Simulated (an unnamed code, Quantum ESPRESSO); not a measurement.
# Work function of Fe(110), 5 layers, part 4 of 6

Wanted: work functions and the surface dipole of Fe(110), 5 layers at several levels, with their cost.

Quantum ESPRESSO 7.5; plane-wave DFT, PBE, GBRV ultrasoft pseudopotentials; geometry and cross-check by the unnamed code with PAW datasets.

So far. Step 6 (Valence density): The density integrates to 80.000 electrons, as the 80 of the input ask. Step 7 (Projected density of states): The atomic orbitals miss 0.4 % of the occupied states; for empty states the projections can miss much more.

**8. SCF with pw.x: open boundaries by the effective screening medium**

The effective screening medium with bc1 puts vacuum on both sides and removes the images along the normal. The slab must sit about z = 0, symmetry is kept, and the .esm1 file holds the planar potential.

Contents of esm.in:

```
&control
  prefix = 'esm'
  outdir = './out'
  pseudo_dir = './pseudo'
  calculation = 'scf'
  tprnfor = .true.
/
&system
  ibrav = 0
  nat = 5
  ntyp = 1
  ecutwfc = 40
  ecutrho = 200
  occupations = 'smearing'
  smearing = 'mv'
  degauss = 0.02
  assume_isolated = 'esm'
  esm_bc = 'bc1'
  nspin = 2
  starting_magnetization(1) = 0.42
/
&electrons
  conv_thr = 1e-07
  mixing_beta = 0.4
  electron_maxstep = 120
  mixing_mode = 'local-TF'
/
ATOMIC_SPECIES
  Fe  55.8450  fe_pbe_v1.5.uspp.F.UPF
CELL_PARAMETERS angstrom
  2.02939646200000 -1.43500000000000 0.00000000000000
  2.02939646200000 1.43500000000000 0.00000000000000
  0.00000000000000 0.00000000000000 24.11758584800000
ATOMIC_POSITIONS crystal
  Fe  0.000000000000 0.000000000000 -0.164061450509
  Fe  0.500000000000 0.500000000000 -0.082348066392
  Fe  0.000000000000 0.000000000000 -0.000000033198
  Fe  0.500000000000 0.500000000000 0.082347981089
  Fe  0.000000000000 0.000000000000 0.164061450509
K_POINTS automatic
  12 12 1 0 0 0
```

Run with:

```console
OMP_NUM_THREADS=1 mpirun -n 4 pw.x -nk 4 -in esm.in > esm.out
```

Output:

```text
[banner, memory and clock lines left out]
Program PWSCF v.7.5 starts
[citation notice left out]

[...]
Message from routine setup:
[...]
bravais-lattice index     =            0
     lattice parameter (alat)  =       4.6969  a.u.
     unit-cell volume          =     947.9365 (a.u.)^3
     number of atoms/cell      =            5
     number of atomic types    =            1
     number of electrons       =        80.00
     number of Kohn-Sham states=           48
     kinetic-energy cutoff     =      40.0000  Ry
     charge density cutoff     =     200.0000  Ry
     scf convergence threshold =      1.0E-07
     mixing beta               =       0.4000
     number of iterations used =            8  local-TF  mixing
     Exchange-correlation=  SLA  PW   PBX  PBC
                           (   1   4   3   4   0   0   0)

     Effective Screening Medium Method
     Boundary Conditions: Vacuum-Slab-Vacuum
     total charge in unit cell        =   0.0000
     grid points for fit at edges     =        4

[...]
PseudoPot. # 1 for Fe read from file:
     ./pseudo/fe_pbe_v1.5.uspp.F.UPF
     Pseudo is Ultrasoft + core correction, Zval = 16.0
     Generated by new atomic code, or converted to UPF format
     Using radial grid of  861 points,  6 beta functions with:
                l(1) =   0
                l(2) =   0
                l(3) =   1
                l(4) =   1
                l(5) =   2
                l(6) =   2
     Q(r) pseudized with  8 coefficients,  rinner =    1.000   1.000   1.000
                                                       1.000   1.000

     atomic species   valence    mass     pseudopotential
     Fe               16.00    55.84500     Fe( 1.00)

     Starting magnetic structure
     atomic species   magnetization
     Fe              0.420

      8 Sym. Ops., with inversion, found

[...]
number of k points=    43  Marzari-Vanderbilt smearing, width (Ry)=  0.0200
[...]
Dense  grid:    45341 G-vectors     FFT dimensions: (  24,  24, 216)

     Smooth grid:    32451 G-vectors     FFT dimensions: (  20,  20, 192)

     Check: negative core charge=   -0.000038
     Generating pointlists ...
     new r_m :   0.4046 (alat units)  1.9003 (a.u.) for type    1

     Initial potential from superposition of free atoms

     starting charge      75.0000, renormalised to      80.0000

     negative rho (up, down):  2.655E-04 1.084E-04
     Starting wfcs are   65 randomized atomic wfcs

     Self-consistent Calculation

     iteration #  1     ecut=    40.00 Ry     beta= 0.40
     Davidson diagonalization with overlap
     ethr =  1.00E-02,  avg # of iterations =  4.9

     negative rho (up, down):  8.542E-03 7.551E-03

     total energy              =   -1250.66095016 Ry
     estimated scf accuracy    <      11.69721196 Ry

     total magnetization       =    14.98 Bohr mag/cell
     absolute magnetization    =    15.45 Bohr mag/cell

     iteration #  2     ecut=    40.00 Ry     beta= 0.40
[...]
negative rho (up, down):  2.348E-02 2.220E-02

[...]
total energy              =   -1249.36632124 Ry
     estimated scf accuracy    <       4.40463173 Ry

     total magnetization       =    14.69 Bohr mag/cell
     absolute magnetization    =    15.12 Bohr mag/cell

     iteration #  3     ecut=    40.00 Ry     beta= 0.40
[...]
negative rho (up, down):  1.853E-02 1.788E-02

[...]
total energy              =   -1251.52620271 Ry
     estimated scf accuracy    <       2.77948407 Ry

     total magnetization       =    12.63 Bohr mag/cell
     absolute magnetization    =    13.08 Bohr mag/cell

     iteration #  4     ecut=    40.00 Ry     beta= 0.40
[...]
negative rho (up, down):  1.901E-02 1.830E-02

[...]
total energy              =   -1251.72062073 Ry
     estimated scf accuracy    <       1.21126149 Ry

     total magnetization       =    13.13 Bohr mag/cell
     absolute magnetization    =    13.68 Bohr mag/cell

     iteration #  5     ecut=    40.00 Ry     beta= 0.40
[...]
negative rho (up, down):  1.630E-02 1.673E-02

[...]
total energy              =   -1251.96068300 Ry
     estimated scf accuracy    <       1.38512436 Ry

     total magnetization       =    13.10 Bohr mag/cell
     absolute magnetization    =    13.67 Bohr mag/cell

     iteration #  6     ecut=    40.00 Ry     beta= 0.40
[...]
negative rho (up, down):  8.640E-03 9.291E-03

[...]
total energy              =   -1251.69479528 Ry
     estimated scf accuracy    <       1.90068451 Ry

     total magnetization       =    12.56 Bohr mag/cell
     absolute magnetization    =    13.16 Bohr mag/cell

[...]
iteration # 25     ecut=    40.00 Ry     beta= 0.40
[...]
c_bands:  1 eigenvalues not converged
[...]
negative rho (up, down):  4.529E-04 8.721E-04

[...]
total energy              =   -1251.60104307 Ry
     estimated scf accuracy    <       0.00000098 Ry

     total magnetization       =    12.28 Bohr mag/cell
     absolute magnetization    =    12.88 Bohr mag/cell

     iteration # 26     ecut=    40.00 Ry     beta= 0.40
[...]
c_bands:  1 eigenvalues not converged
[...]
negative rho (up, down):  4.531E-04 8.724E-04

[...]
total energy              =   -1251.60103621 Ry
     estimated scf accuracy    <       0.00000137 Ry

     total magnetization       =    12.29 Bohr mag/cell
     absolute magnetization    =    12.88 Bohr mag/cell

     iteration # 27     ecut=    40.00 Ry     beta= 0.40
[...]
c_bands:  1 eigenvalues not converged
[...]
negative rho (up, down):  4.605E-04 8.806E-04

[...]
total energy              =   -1251.60101121 Ry
     estimated scf accuracy    <       0.00000030 Ry

     total magnetization       =    12.29 Bohr mag/cell
     absolute magnetization    =    12.88 Bohr mag/cell

     iteration # 28     ecut=    40.00 Ry     beta= 0.40
[...]
c_bands:  1 eigenvalues not converged
[...]
negative rho (up, down):  4.561E-04 8.762E-04

     Magnetic moment per site  (integrated on atomic sphere of radius R)
     atom   1 (R=0.405)  charge= 14.2655  magn=  2.6615
     atom   2 (R=0.405)  charge= 14.3410  magn=  2.3839
     atom   3 (R=0.405)  charge= 14.3336  magn=  2.2989
     atom   4 (R=0.405)  charge= 14.3410  magn=  2.3839
     atom   5 (R=0.405)  charge= 14.2655  magn=  2.6615

[...]
End of self-consistent calculation

 ------ SPIN UP ------------

          k = 0.0000 0.0000 0.0000 (  4061 PWs)   bands (ev):

   -92.9868 -92.9865 -92.8458 -92.8316 -92.7777 -59.1932 -59.1873 -58.9611
   -58.8608 -58.8589 -58.8291 -58.7796 -58.7792 -58.7666 -58.7314 -58.7110
   -58.7108 -58.6901 -58.6647 -58.6545 -12.8560 -11.9930 -10.7237  -9.8358
    -9.6291  -8.0926  -7.9348  -7.6282  -7.3366  -7.2616  -7.1916  -7.0829
    -7.0421  -7.0311  -6.6523  -6.6336  -6.0345  -6.0250  -5.9615  -5.9014
    -5.9004  -5.8726  -5.8486  -5.8401  -5.7929  -5.7552  -5.6638  -5.2070

          k = 0.0510 0.0722 0.0000 (  4065 PWs)   bands (ev):

   -92.9844 -92.9841 -92.8430 -92.8296 -92.7762 -59.1892 -59.1845 -58.9628
   -58.8762 -58.8631 -58.8300 -58.7892 -58.7888 -58.7687 -58.7476 -58.7206
   -58.7183 -58.6857 -58.6745 -58.6606 -12.6497 -11.7963 -10.5383  -9.6682
    -9.4879  -8.0689  -7.9181  -7.6160  -7.3631  -7.3348  -7.2675  -7.1280
    -7.0237  -7.0059  -6.8207  -6.5671  -6.1471  -6.0892  -6.0491  -6.0212
    -6.0064  -5.8949  -5.8570  -5.8062  -5.7605  -5.7258  -5.5257  -5.5011

[...]
the Fermi energy is    -4.7255 ev

!    total energy              =   -1251.60101223 Ry
     estimated scf accuracy    <       0.00000006 Ry
     smearing contrib. (-TS)   =       0.00471193 Ry
     internal energy E=F+TS    =   -1251.60572416 Ry

     The total energy is F=E-TS. E is the sum of the following terms:
     one-electron contribution =   23185.58406648 Ry
     hartree contribution      =  -11611.88604512 Ry
     xc contribution           =    -146.05700490 Ry
     ewald contribution        =  -12679.24674062 Ry

     total magnetization       =    12.29 Bohr mag/cell
     absolute magnetization    =    12.89 Bohr mag/cell

     convergence has been achieved in  28 iterations

     negative rho (up, down):  4.561E-04 8.762E-04

     Forces acting on atoms (cartesian axes, Ry/au):

     atom    1 type  1   force =     0.00000000    0.00000000   -0.00061194
     atom    2 type  1   force =     0.00000000    0.00000000    0.00062018
     atom    3 type  1   force =     0.00000000    0.00000000    0.00000000
     atom    4 type  1   force =     0.00000000    0.00000000   -0.00062018
     atom    5 type  1   force =     0.00000000    0.00000000    0.00061194

     Total force =     0.001232     Total SCF correction =     0.000256
     SCF correction compared to forces is large: reduce conv_thr to get better values

[...]
```

This step gave:

```
Fermi energy                                                   : -4.726 eV
site moments                                                   : 2.662, 2.384, 2.299, 2.384, 2.662 μB
vacuum line at the lower end of the cell, over the Fermi level : 4.725 eV
vacuum line at the upper end of the cell, over the Fermi level : 4.726 eV
```

The potential energy, planar mean oscillates, so the rows of the table below give means over windows of 2.01 Å about each position, cut where the curve ends. Its maxima inside the range that stand out by 2 % of the span (Å: eV): -3.0: -1.41, -1.0: -1.13, 1.0: -1.13, 3.0: -1.41. Its minima: -3.9: -24.4, -2.0: -24.5, 0.0: -24.5, 2.0: -24.5, 3.9: -24.4.

Electrostatic potential energy of an electron; zero at the Fermi level. Potential energy, planar mean against z; means over each step:

| z (Å) | potential energy, planar mean (eV) |
| --- | --- |
| -11.05 | 4.72 |
| -9.04 | 4.72 |
| -7.04 | 4.66 |
| -5.03 | -3.03 |
| -3.02 | -11.8 |
| -1.01 | -11.5 |
| 1.00 | -11.5 |
| 3.01 | -11.8 |
| 5.02 | -3.03 |
| 7.03 | 4.66 |
| 9.04 | 4.73 |
| 11.05 | 4.73 |

The vacuum levels are read from the outermost 0.7 Å of the cell on either side.

The run needed 28 iterations to bring the estimated error under 1e-07 Ry; the largest force on any atom, held or free, is 0.02 eV/Å. The cell keeps a moment of 12.3 μB.

The upper level is 4.726 eV against 4.726 eV from the periodic run.

**9. Self-consistent run: LDA, PseudoDojo norm-conserving**

The geometry stays; functional or pseudopotentials change.

Level of this step: plane-wave DFT, LDA, PseudoDojo norm-conserving pseudopotentials (Quantum ESPRESSO 7.5).

Contents of dojo-lda.in:

```
&control
  prefix = 'dojo-lda'
  outdir = './out'
  pseudo_dir = './pseudo'
  calculation = 'scf'
  tprnfor = .true.
/
&system
  ibrav = 0
  nat = 5
  ntyp = 1
  ecutwfc = 82
  ecutrho = 328
  occupations = 'smearing'
  smearing = 'mv'
  degauss = 0.02
  nspin = 2
  starting_magnetization(1) = 0.42
/
&electrons
  conv_thr = 1e-07
  mixing_beta = 0.4
  electron_maxstep = 120
  mixing_mode = 'local-TF'
/
ATOMIC_SPECIES
  Fe  55.8450  Fe.dojo-sr-lda-0.4.1-standard.upf
CELL_PARAMETERS angstrom
  2.02939646200000 -1.43500000000000 0.00000000000000
  2.02939646200000 1.43500000000000 0.00000000000000
  0.00000000000000 0.00000000000000 24.11758584800000
ATOMIC_POSITIONS crystal
  Fe  0.000000000000 0.000000000000 0.335938582689
  Fe  0.500000000000 0.500000000000 0.417651966807
  Fe  0.000000000000 0.000000000000 0.500000000000
  Fe  0.500000000000 0.500000000000 0.582348014287
  Fe  0.000000000000 0.000000000000 0.664061483707
K_POINTS automatic
  12 12 1 0 0 0
```

Run with:

```console
OMP_NUM_THREADS=1 mpirun -n 4 pw.x -nk 4 -in dojo-lda.in > dojo-lda.out
```

Output:

```text
[banner, memory and clock lines left out]
Program PWSCF v.7.5 starts
[citation notice left out]

[...]
Message from routine setup:
[...]
bravais-lattice index     =            0
     lattice parameter (alat)  =       4.6969  a.u.
     unit-cell volume          =     947.9365 (a.u.)^3
     number of atoms/cell      =            5
     number of atomic types    =            1
     number of electrons       =        80.00
     number of Kohn-Sham states=           48
     kinetic-energy cutoff     =      82.0000  Ry
     charge density cutoff     =     328.0000  Ry
     scf convergence threshold =      1.0E-07
     mixing beta               =       0.4000
     number of iterations used =            8  local-TF  mixing
     Exchange-correlation= SLA  PW   NOGX NOGC
                           (   1   4   0   0   0   0   0)

[...]
PseudoPot. # 1 for Fe read from file:
     ./pseudo/Fe.dojo-sr-lda-0.4.1-standard.upf
     Pseudo is Norm-conserving + core correction, Zval = 16.0
     Generated using ONCVPSP code by D. R. Hamann
     Using radial grid of 1408 points,  6 beta functions with:
                l(1) =   0
                l(2) =   0
                l(3) =   1
                l(4) =   1
                l(5) =   2
                l(6) =   2

     atomic species   valence    mass     pseudopotential
     Fe               16.00    55.84500     Fe( 1.00)

     Starting magnetic structure
     atomic species   magnetization
     Fe              0.420

      8 Sym. Ops., with inversion, found

[...]
number of k points=    43  Marzari-Vanderbilt smearing, width (Ry)=  0.0200
[...]
Dense  grid:    95183 G-vectors     FFT dimensions: (  27,  27, 270)

     Generating pointlists ...
     new r_m :   0.4046 (alat units)  1.9003 (a.u.) for type    1

     Initial potential from superposition of free atoms

     starting charge      79.9985, renormalised to      80.0000

     negative rho (up, down):  5.974E-06 2.440E-06
     Starting wfcs are   50 randomized atomic wfcs

     Self-consistent Calculation

     iteration #  1     ecut=    82.00 Ry     beta= 0.40
     Davidson diagonalization with overlap
     ethr =  1.00E-02,  avg # of iterations =  3.3

     total energy              =   -1251.70487729 Ry
     estimated scf accuracy    <       4.90072105 Ry

     total magnetization       =    15.23 Bohr mag/cell
     absolute magnetization    =    15.64 Bohr mag/cell

     iteration #  2     ecut=    82.00 Ry     beta= 0.40
[...]
total energy              =   -1252.07261148 Ry
     estimated scf accuracy    <       1.08061159 Ry

     total magnetization       =    14.33 Bohr mag/cell
     absolute magnetization    =    14.76 Bohr mag/cell

     iteration #  3     ecut=    82.00 Ry     beta= 0.40
[...]
total energy              =   -1252.19596884 Ry
     estimated scf accuracy    <       0.45685580 Ry

     total magnetization       =    13.84 Bohr mag/cell
     absolute magnetization    =    14.31 Bohr mag/cell

     iteration #  4     ecut=    82.00 Ry     beta= 0.40
[...]
total energy              =   -1252.24275011 Ry
     estimated scf accuracy    <       0.04272816 Ry

     total magnetization       =    12.41 Bohr mag/cell
     absolute magnetization    =    12.92 Bohr mag/cell

     iteration #  5     ecut=    82.00 Ry     beta= 0.40
[...]
total energy              =   -1252.24092762 Ry
     estimated scf accuracy    <       0.02094813 Ry

     total magnetization       =    12.31 Bohr mag/cell
     absolute magnetization    =    12.76 Bohr mag/cell

     iteration #  6     ecut=    82.00 Ry     beta= 0.40
[...]
total energy              =   -1252.24510443 Ry
     estimated scf accuracy    <       0.03147625 Ry

     total magnetization       =    11.88 Bohr mag/cell
     absolute magnetization    =    12.24 Bohr mag/cell

[...]
iteration # 17     ecut=    82.00 Ry     beta= 0.40
[...]
negative rho (up, down):  8.477E-05 6.788E-05

[...]
total energy              =   -1252.24103454 Ry
     estimated scf accuracy    <       0.00000955 Ry

     total magnetization       =    11.98 Bohr mag/cell
     absolute magnetization    =    12.32 Bohr mag/cell

     iteration # 18     ecut=    82.00 Ry     beta= 0.40
[...]
negative rho (up, down):  5.274E-06 3.685E-06

[...]
total energy              =   -1252.24103613 Ry
     estimated scf accuracy    <       0.00000054 Ry

     total magnetization       =    11.98 Bohr mag/cell
     absolute magnetization    =    12.32 Bohr mag/cell

     iteration # 19     ecut=    82.00 Ry     beta= 0.40
[...]
negative rho (up, down):  5.809E-06 3.661E-06

[...]
total energy              =   -1252.24103628 Ry
     estimated scf accuracy    <       0.00000031 Ry

     total magnetization       =    11.98 Bohr mag/cell
     absolute magnetization    =    12.32 Bohr mag/cell

     iteration # 20     ecut=    82.00 Ry     beta= 0.40
[...]
Magnetic moment per site  (integrated on atomic sphere of radius R)
     atom   1 (R=0.405)  charge= 14.2820  magn=  2.5675
     atom   2 (R=0.405)  charge= 14.3542  magn=  2.2954
     atom   3 (R=0.405)  charge= 14.3474  magn=  2.2002
     atom   4 (R=0.405)  charge= 14.3542  magn=  2.2954
     atom   5 (R=0.405)  charge= 14.2820  magn=  2.5675

[...]
End of self-consistent calculation

 ------ SPIN UP ------------

          k = 0.0000 0.0000 0.0000 ( 11815 PWs)   bands (ev):

   -82.7668 -82.7661 -82.6982 -82.6794 -82.6365 -49.4345 -49.4186 -49.2623
   -49.1317 -49.1250 -49.1229 -49.0669 -49.0337 -49.0139 -49.0139 -49.0040
   -49.0038 -48.9970 -48.9775 -48.9635  -3.6874  -2.8056  -1.5239  -0.6224
    -0.4249   1.1318   1.3112   1.6275   1.9171   2.0236   2.0856   2.1541
     2.1938   2.2016   2.6115   2.6214   3.2545   3.2626   3.3181   3.4133
     3.4165   3.4227   3.4231   3.4292   3.4846   3.5274   3.6068   4.0780

          k = 0.0510 0.0722 0.0000 ( 11851 PWs)   bands (ev):

   -82.7640 -82.7634 -82.6953 -82.6774 -82.6351 -49.4288 -49.4156 -49.2653
   -49.1497 -49.1266 -49.1262 -49.0665 -49.0523 -49.0237 -49.0230 -49.0146
   -49.0125 -48.9920 -48.9865 -48.9709  -3.4814  -2.6094  -1.3388  -0.4534
    -0.2820   1.1552   1.3272   1.6391   1.9034   1.9216   1.9857   2.1121
     2.2249   2.2420   2.4341   2.7020   3.1580   3.1992   3.2329   3.2500
     3.3005   3.3922   3.4263   3.4716   3.5220   3.5439   3.7476   3.7851

[...]
the Fermi energy is     4.4920 ev

!    total energy              =   -1252.24103659 Ry
     estimated scf accuracy    <       0.00000007 Ry
     smearing contrib. (-TS)   =       0.00434656 Ry
     internal energy E=F+TS    =   -1252.24538315 Ry

     The total energy is F=E-TS. E is the sum of the following terms:
     one-electron contribution =  -10935.64521045 Ry
     hartree contribution      =    5477.12377265 Ry
     xc contribution           =    -175.55402606 Ry
     ewald contribution        =    4381.83008070 Ry

     total magnetization       =    11.98 Bohr mag/cell
     absolute magnetization    =    12.32 Bohr mag/cell

     convergence has been achieved in  20 iterations

     Forces acting on atoms (cartesian axes, Ry/au):

     atom    1 type  1   force =     0.00000000    0.00000000    0.02553880
     atom    2 type  1   force =     0.00000000    0.00000000    0.00031642
     atom    3 type  1   force =     0.00000000    0.00000000    0.00000000
     atom    4 type  1   force =     0.00000000    0.00000000   -0.00031642
     atom    5 type  1   force =     0.00000000    0.00000000   -0.02553880

     Total force =     0.036120     Total SCF correction =     0.001098

[...]
```

Read from the output:

- free energy: -17037.6073 eV
- Fermi energy: 4.492 eV
- magnetization: 11.98 μB
- absolute magnetization: 12.32 μB
- site moments: 2.567, 2.295, 2.200, 2.295, 2.567 μB

**10. Potential by pp.x**

Contents of dojo-lda.pot.in:

```
&inputpp
  prefix = 'dojo-lda'
  outdir = './out'
  filplot = 'dojo-lda.pot.dat'
  plot_num = 11
/
```

Run with:

```console
OMP_NUM_THREADS=1 mpirun -n 4 pp.x -in dojo-lda.pot.in > dojo-lda.pot.out
```

This step gave:

* work function of the upper face: 5.023 eV
* slope of the potential above: 2.21e-4 eV/Å
* upper vacuum line continued to the top atoms, over the Fermi level: 5.022 eV
* work function of the lower face: 5.023 eV
* slope of the potential below: -1.18e-4 eV/Å
* lower vacuum line continued to the bottom atoms, over the Fermi level: 5.022 eV

The upper face goes from 4.726 eV (PBE, GBRV) to 5.023 eV, a change of +0.297 eV.

(Continued in part 5 of 6.)

[Logs are printed without paths, hosts, clocks, repeated set-up lines and the standing remarks that a program may print on its own settings, such as how far it seeks lower states.]

[Hosts, paths, dates, database ids (printed as entryN), source tags and the programs' standing remarks are cut or masked in the printed files.]

[Maps of the electrostatic potential energy from the unnamed code leave out the sawtooth potential of an applied field or a dipole correction, so their vacuum need not be flat; planar profiles and work functions include it.]
